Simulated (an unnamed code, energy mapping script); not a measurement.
# CrN in a distorted zinc-blende structure: energy mapping under PBE+U (3.85 eV) (strain along z +6 %), part 2 of 3

How strongly do the moments of CrN in a distorted zinc-blende structure couple under PBE+U (3.85 eV)? The plan is to run several orders and fit a Heisenberg model.

PBE with U = 3.85 eV on Cr d, ortho-atomic projectors; plane waves, U on orthogonalised atomic orbitals unless named otherwise, collinear spin, no spin–orbit coupling.

So far. Step 4 (Run 2 (compensated +−; cell A, 4 atoms)): The run ends antiferromagnetic, 326.85 meV a magnetic atom above the parallel order of its cell, a difference that unlike orbital or electronic states can set, not exchange alone (energies taken at zero occupation width, not the printed F). Step 5 (Run 3 (parallel; cell B, 4 atoms)): The run ends ferromagnetic.

## 6. Compensated +− start in cell B (4 atoms)

This order reverses 4 of the 4 neighbours at 3.25 Å, 4 of the 8 neighbours at 3.35 Å and 0 of the 4 neighbours at 4.59 Å, counted for an average magnetic atom.

Contents of input.yaml:

```yaml
crystal:
  lattice:
    - [0.0, -2.295917389, -2.4336724323]
    - [0.0, 2.295917389, -2.4336724323]
    - [4.591834778, 0.0, 0.0]
  atoms:
    - { symbol: Cr, position: [0.5, 0.5, 0.5], spin: 3.0 }
    - { symbol: Cr, position: [0.0, 0.0, 0.0], spin: -3.0 }
    - { symbol: "N", position: [0.0, 0.5, 0.75] }
    - { symbol: "N", position: [0.5, 0.0, 0.25] }
magnetization:
  spin_polarized: true
kpoints:
  mp_grid: { grid: [11, 11, 8] }
hamiltonian:
  xc: pbe
  hubbard:
    sites:
      - { species: Cr, l: d, u_eff: 3.85 }
      - { site: 0, l: d, u_eff: 3.85, starting_ns: [{ spin: up, occupation_matrix: cr1_major }, { spin: down, occupation_matrix: cr1_minor }] }
      - { site: 1, l: d, u_eff: 3.85, starting_ns: [{ spin: up, occupation_matrix: cr1_minor }, { spin: down, occupation_matrix: cr1_major }] }
    projectors: ortho-atomic
    occupation_matrices:
      cr1_major:
        matrix:
          - [0.939, 0.0, 0.0, 0.0, 0.0]
          - [0.0, 0.699, 0.0, 0.0, 0.0]
          - [0.0, 0.0, 0.699, 0.0, 0.0]
          - [0.0, 0.0, 0.0, 0.943, 0.0]
          - [0.0, 0.0, 0.0, 0.0, 0.772]
      cr1_minor:
        matrix:
          - [0.063, 0.0, 0.0, 0.0, 0.0]
          - [0.0, 0.139, 0.0, 0.0, 0.0]
          - [0.0, 0.0, 0.139, 0.0, 0.0]
          - [0.0, 0.0, 0.0, 0.06, 0.0]
          - [0.0, 0.0, 0.0, 0.0, 0.124]
scf:
  occupations: { method: fermi_dirac, width: 0.03 }
output:
  eigenvalues: true
```

Run with:

```
dft run input.yaml --threads 4 --pin off --max-ram 8192MiB --backend cpu --events-out ev --progress --plain --runs-dir out
```

Numbers of over 12 decimals in the logs are rounded to 6 here.

Log:

```text
[...]
Crystal: 4 atoms, lattice volume = 51.314 Å³
Basis set: ecut = 420 eV, 1009 PW (Γ)
Bands: 27, of which v1, the nominal top of the filled ones, is band 19 counted from 1 (18 counted from 0)
Symmetry: 4 space group operations
[...]
k-points: 180 of 968 (time reversal used)
[...]
Starting moments: Σ|m| = 6 μB on 2 of 4 sites
[...]
k-point 1 ↑: bands = [... 15 lower, 7.5952, 7.7206, 8.6736, 10.3729, 11.5278, 11.8611, 13.0023, 14.2626, ... 4 higher]
  k-point 2 ↑: bands = [... 15 lower, 7.5193, 7.6516, 8.3479, 10.8708, 11.7120, 12.0529, 13.5561, 14.2809, ... 4 higher]
  k-point 179 ↓: bands = [... 15 lower, 7.5935, 8.2927, 8.4378, 9.0547, 9.6096, 10.4713, 13.1956, 13.2786, ... 4 higher]
Occupation matrices written to <dir>
[key lines of the parts left out:]
SCF converged after 14 iterations
Magnetization: 0.0000 μB (19.0000 up, 19.0000 down)
Free energy (F): -7518.334249 eV
Fermi energy:    10.367430 eV
```

Wall time 12 s (4 threads of Arm Neoverse V1, shared host); peak memory 0.7 GiB.

The run ends antiferromagnetic, 426.50 meV a magnetic atom above the parallel order of its cell, a difference that unlike orbital or electronic states can set, not exchange alone (energies taken at zero occupation width, not the printed F).

## 7. Run 5 (parallel; cell C, 6 atoms)

A new cell needs its own zero of energy.

Contents of input.yaml:

```yaml
crystal:
  lattice:
    - [0.0, 2.295917389, 2.4336724323]
    - [0.0, 2.295917389, -2.4336724323]
    - [-6.887752167, -2.295917389, 0.0]
  atoms:
    - { symbol: Cr, position: [0.0, 0.0, 0.0], spin: 3.0 }
    - { symbol: Cr, position: [0.333333333, 0.333333333, 0.666666667], spin: 3.0 }
    - { symbol: Cr, position: [0.666666667, 0.666666667, 0.333333333], spin: 3.0 }
    - { symbol: "N", position: [0.416666667, 0.916666667, 0.833333333] }
    - { symbol: "N", position: [0.75, 0.25, 0.5] }
    - { symbol: "N", position: [0.083333333, 0.583333333, 0.166666667] }
magnetization:
  spin_polarized: true
kpoints:
  mp_grid: { grid: [11, 11, 11] }
hamiltonian:
  xc: pbe
  hubbard:
    sites:
      - { species: Cr, l: d, u_eff: 3.85 }
      - { site: 0, l: d, u_eff: 3.85, starting_ns: [{ spin: up, occupation_matrix: cr1_major }, { spin: down, occupation_matrix: cr1_minor }] }
      - { site: 1, l: d, u_eff: 3.85, starting_ns: [{ spin: up, occupation_matrix: cr1_major }, { spin: down, occupation_matrix: cr1_minor }] }
      - { site: 2, l: d, u_eff: 3.85, starting_ns: [{ spin: up, occupation_matrix: cr1_major }, { spin: down, occupation_matrix: cr1_minor }] }
    projectors: ortho-atomic
    occupation_matrices:
      cr1_major:
        matrix:
          - [0.939, 0.0, 0.0, 0.0, 0.0]
          - [0.0, 0.699, 0.0, 0.0, 0.0]
          - [0.0, 0.0, 0.699, 0.0, 0.0]
          - [0.0, 0.0, 0.0, 0.943, 0.0]
          - [0.0, 0.0, 0.0, 0.0, 0.772]
      cr1_minor:
        matrix:
          - [0.063, 0.0, 0.0, 0.0, 0.0]
          - [0.0, 0.139, 0.0, 0.0, 0.0]
          - [0.0, 0.0, 0.139, 0.0, 0.0]
          - [0.0, 0.0, 0.0, 0.06, 0.0]
          - [0.0, 0.0, 0.0, 0.0, 0.124]
scf:
  occupations: { method: fermi_dirac, width: 0.03 }
output:
  eigenvalues: true
```

Log:

```text
[...]
Crystal: 6 atoms, lattice volume = 76.971 Å³
Basis set: ecut = 420 eV, 1529 PW (Γ)
Bands: 40, of which v1, the nominal top of the filled ones, is band 29 counted from 1 (28 counted from 0)
Symmetry: 12 space group operations
[...]
k-points: 216 of 1331 (time reversal used)
[...]
Starting moments: Σ|m| = 9 μB on 3 of 6 sites
[...]
k-point 1 ↑: bands = [... 25 lower, 7.5015, 7.6561, 7.7571, 7.8960, 7.9854, 10.9051, 11.1751, 11.3935, ... 7 higher]
  k-point 2 ↑: bands = [... 25 lower, 7.5070, 7.7409, 7.7729, 7.8474, 8.0228, 10.6356, 10.8134, 11.1229, ... 7 higher]
  k-point 215 ↓: bands = [... 25 lower, 12.3016, 12.3387, 13.7521, 13.8311, 14.4230, 14.7874, 14.8293, 14.8407, ... 7 higher]
Occupation matrices written to <dir>
[key lines of the parts left out:]
SCF converged after 11 iterations
Magnetization: 9.0000 μB (33.0000 up, 24.0000 down)
Free energy (F): -11278.780181 eV
Fermi energy:    10.702094 eV
```

It took 45 s on 4 threads; peak memory 1.2 GiB; 2.9 min of CPU time.

The run ends ferromagnetic. For each magnetic atom its energy differs from the parallel run of the first cell by -0.39 meV, an error that one common reference would have brought in.

## 8. Order 6: uncompensated ++−, cell C of 6 atoms

This order reverses 2.67 of the 4 neighbours at 3.25 Å, 2.67 of the 8 neighbours at 3.35 Å and 1.33 of the 4 neighbours at 4.59 Å, counted for an average magnetic atom.

input.yaml, as its differences from that of step 7:

```diff
@@ -8,3 +8,3 @@
     - { symbol: Cr, position: [0.333333333, 0.333333333, 0.666666667], spin: 3.0 }
-    - { symbol: Cr, position: [0.666666667, 0.666666667, 0.333333333], spin: 3.0 }
+    - { symbol: Cr, position: [0.666666667, 0.666666667, 0.333333333], spin: -3.0 }
     - { symbol: "N", position: [0.416666667, 0.916666667, 0.833333333] }
@@ -23,3 +23,3 @@
       - { site: 1, l: d, u_eff: 3.85, starting_ns: [{ spin: up, occupation_matrix: cr1_major }, { spin: down, occupation_matrix: cr1_minor }] }
-      - { site: 2, l: d, u_eff: 3.85, starting_ns: [{ spin: up, occupation_matrix: cr1_major }, { spin: down, occupation_matrix: cr1_minor }] }
+      - { site: 2, l: d, u_eff: 3.85, starting_ns: [{ spin: up, occupation_matrix: cr1_minor }, { spin: down, occupation_matrix: cr1_major }] }
     projectors: ortho-atomic
```

Log:

```text
[...]
Crystal: 6 atoms, lattice volume = 76.971 Å³
Basis set: ecut = 420 eV, 1529 PW (Γ)
Bands: 40, of which v1, the nominal top of the filled ones, is band 29 counted from 1 (28 counted from 0)
Symmetry: 4 space group operations
[...]
k-points: 216 of 1331 (time reversal used)
[...]
Starting moments: Σ|m| = 9 μB on 3 of 6 sites
[...]
k-point 1 ↑: bands = [... 25 lower, 7.7159, 7.7408, 8.3791, 10.2176, 11.2176, 11.5861, 12.3018, 12.5687, ... 7 higher]
  k-point 2 ↑: bands = [... 25 lower, 7.7157, 7.7637, 8.4634, 10.0529, 11.1511, 11.5291, 12.3055, 12.6335, ... 7 higher]
  k-point 215 ↓: bands = [... 25 lower, 9.0814, 9.0995, 9.6049, 11.0453, 11.7383, 13.4426, 13.4595, 14.0016, ... 7 higher]
Occupation matrices written to <dir>
[key lines of the parts left out:]
SCF converged after 17 iterations
Magnetization: 3.0760 μB (30.0380 up, 26.9620 down)
Free energy (F): -11277.907275 eV
Fermi energy:    10.537267 eV
```

Wall time 59 s (4 threads); peak memory 1.3 GiB; 3.8 min of CPU time.

The run ends ferrimagnetic, 291.14 meV a magnetic atom above the parallel order of its cell, a difference that unlike orbital or electronic states can set, not exchange alone (energies taken at zero occupation width, not the printed F).

## 9. Run 7 (parallel; cell D, 6 atoms)

A new cell needs its own zero of energy.

This run holds the same structure in another cell (c 7.260 → 8.115 Å, α 102.5 → 92.8°, β 102.5 → 87.2°, γ 93.3 → 121.9°).

Contents of input.yaml:

```yaml
crystal:
  lattice:
    - [0.0, 2.295917389, 2.4336724323]
    - [-2.295917389, 0.0, -2.4336724323]
    - [-4.591834778, -4.591834778, 4.8673448647]
  atoms:
    - { symbol: Cr, position: [0.0, 0.0, 0.0], spin: 3.0 }
    - { symbol: Cr, position: [0.333333333, 0.666666667, 0.666666667], spin: 3.0 }
    - { symbol: Cr, position: [0.666666667, 0.333333333, 0.333333333], spin: 3.0 }
    - { symbol: "N", position: [0.333333333, 0.666666667, 0.916666667] }
    - { symbol: "N", position: [0.666666667, 0.333333333, 0.583333333] }
    - { symbol: "N", position: [0.0, 0.0, 0.25] }
magnetization:
  spin_polarized: true
kpoints:
  mp_grid: { grid: [13, 13, 5] }
hamiltonian:
  xc: pbe
  hubbard:
    sites:
      - { species: Cr, l: d, u_eff: 3.85 }
      - { site: 0, l: d, u_eff: 3.85, starting_ns: [{ spin: up, occupation_matrix: cr1_major }, { spin: down, occupation_matrix: cr1_minor }] }
      - { site: 1, l: d, u_eff: 3.85, starting_ns: [{ spin: up, occupation_matrix: cr1_major }, { spin: down, occupation_matrix: cr1_minor }] }
      - { site: 2, l: d, u_eff: 3.85, starting_ns: [{ spin: up, occupation_matrix: cr1_major }, { spin: down, occupation_matrix: cr1_minor }] }
    projectors: ortho-atomic
    occupation_matrices:
      cr1_major:
        matrix:
          - [0.939, 0.0, 0.0, 0.0, 0.0]
          - [0.0, 0.699, 0.0, 0.0, 0.0]
          - [0.0, 0.0, 0.699, 0.0, 0.0]
          - [0.0, 0.0, 0.0, 0.943, 0.0]
          - [0.0, 0.0, 0.0, 0.0, 0.772]
      cr1_minor:
        matrix:
          - [0.063, 0.0, 0.0, 0.0, 0.0]
          - [0.0, 0.139, 0.0, 0.0, 0.0]
          - [0.0, 0.0, 0.139, 0.0, 0.0]
          - [0.0, 0.0, 0.0, 0.06, 0.0]
          - [0.0, 0.0, 0.0, 0.0, 0.124]
scf:
  occupations: { method: fermi_dirac, width: 0.03 }
output:
  eigenvalues: true
```

Log:

```text
[...]
Crystal: 6 atoms, lattice volume = 76.971 Å³
Basis set: ecut = 420 eV, 1523 PW (Γ)
Bands: 40, of which v1, the nominal top of the filled ones, is band 29 counted from 1 (28 counted from 0)
Symmetry: 6 space group operations
[...]
k-points: 231 of 845 (time reversal used)
[...]
Starting moments: Σ|m| = 9 μB on 3 of 6 sites
[...]
k-point 1 ↑: bands = [... 25 lower, 7.6794, 7.7552, 7.8150, 8.0646, 8.1005, 9.9267, 11.3033, 12.4489, ... 7 higher]
  k-point 2 ↑: bands = [... 25 lower, 7.5565, 7.7394, 7.7481, 8.1950, 8.2065, 9.5477, 11.9979, 12.2790, ... 7 higher]
  k-point 230 ↓: bands = [... 25 lower, 12.8696, 13.7719, 14.0991, 14.2381, 14.4461, 14.4616, 14.6089, 14.7712, ... 7 higher]
Occupation matrices written to <dir>
[key lines of the parts left out:]
SCF converged after 11 iterations
Magnetization: 9.0000 μB (33.0000 up, 24.0000 down)
Free energy (F): -11278.780200 eV
Fermi energy:    10.688815 eV
```

Elapsed: 51 s, on 4 threads; peak memory 1.3 GiB.

The run ends ferromagnetic. For each magnetic atom its energy differs from the parallel run of the first cell by -0.38 meV, an error that one common reference would have brought in.

## 10. Uncompensated ++− start in cell D (6 atoms)

This order reverses 1.33 of the 4 neighbours at 3.25 Å, 2.67 of the 8 neighbours at 3.35 Å and 2.67 of the 4 neighbours at 4.59 Å, counted for an average magnetic atom.

input.yaml, as its differences from that of step 9:

```diff
@@ -8,3 +8,3 @@
     - { symbol: Cr, position: [0.333333333, 0.666666667, 0.666666667], spin: 3.0 }
-    - { symbol: Cr, position: [0.666666667, 0.333333333, 0.333333333], spin: 3.0 }
+    - { symbol: Cr, position: [0.666666667, 0.333333333, 0.333333333], spin: -3.0 }
     - { symbol: "N", position: [0.333333333, 0.666666667, 0.916666667] }
@@ -23,3 +23,3 @@
       - { site: 1, l: d, u_eff: 3.85, starting_ns: [{ spin: up, occupation_matrix: cr1_major }, { spin: down, occupation_matrix: cr1_minor }] }
-      - { site: 2, l: d, u_eff: 3.85, starting_ns: [{ spin: up, occupation_matrix: cr1_major }, { spin: down, occupation_matrix: cr1_minor }] }
+      - { site: 2, l: d, u_eff: 3.85, starting_ns: [{ spin: up, occupation_matrix: cr1_minor }, { spin: down, occupation_matrix: cr1_major }] }
     projectors: ortho-atomic
```

Log:

```text
[...]
Crystal: 6 atoms, lattice volume = 76.971 Å³
Basis set: ecut = 420 eV, 1523 PW (Γ)
Bands: 40, of which v1, the nominal top of the filled ones, is band 29 counted from 1 (28 counted from 0)
Symmetry: 2 space group operations
[...]
k-points: 231 of 845 (time reversal used)
[...]
Starting moments: Σ|m| = 9 μB on 3 of 6 sites
[...]
k-point 1 ↑: bands = [... 25 lower, 7.7856, 8.2146, 8.3086, 10.3694, 12.1085, 12.4347, 12.6608, 12.8744, ... 7 higher]
  k-point 2 ↑: bands = [... 25 lower, 7.7448, 8.2552, 8.3569, 10.2168, 12.2554, 12.4786, 12.6637, 13.0616, ... 7 higher]
  k-point 230 ↓: bands = [... 25 lower, 8.4363, 9.5077, 10.8482, 11.3409, 12.5666, 13.5867, 14.0848, 14.2585, ... 7 higher]
Occupation matrices written to <dir>
[key lines of the parts left out:]
SCF converged after 28 iterations
Magnetization: 3.1811 μB (30.0906 up, 26.9094 down)
Free energy (F): -11278.144194 eV
Fermi energy:    10.548943 eV
```

Run time: 1.7 min. Hardware: 4 threads; peak memory 1.4 GiB; 6.5 min of CPU time.

The run ends ferrimagnetic, 212.14 meV a magnetic atom above the parallel order of its cell, a difference that unlike orbital or electronic states can set, not exchange alone (energies taken at zero occupation width, not the printed F).

(Continued in part 3 of 3.)

[Logs and program files are shortened in this print: banners, set-up blocks, solver, clock and traceback lines can be left out without a mark of their own.]

[Logs are printed without paths, hosts, clocks, repeated set-up lines and the standing remarks that a program may print on its own settings, such as how far it seeks lower states.]

[Hosts, paths, dates, database ids (printed as entryN), source tags and the programs' standing remarks are cut or masked in the printed files.]

[Where a cell is said to come from a database of computed structures, the database is the Materials Project.]
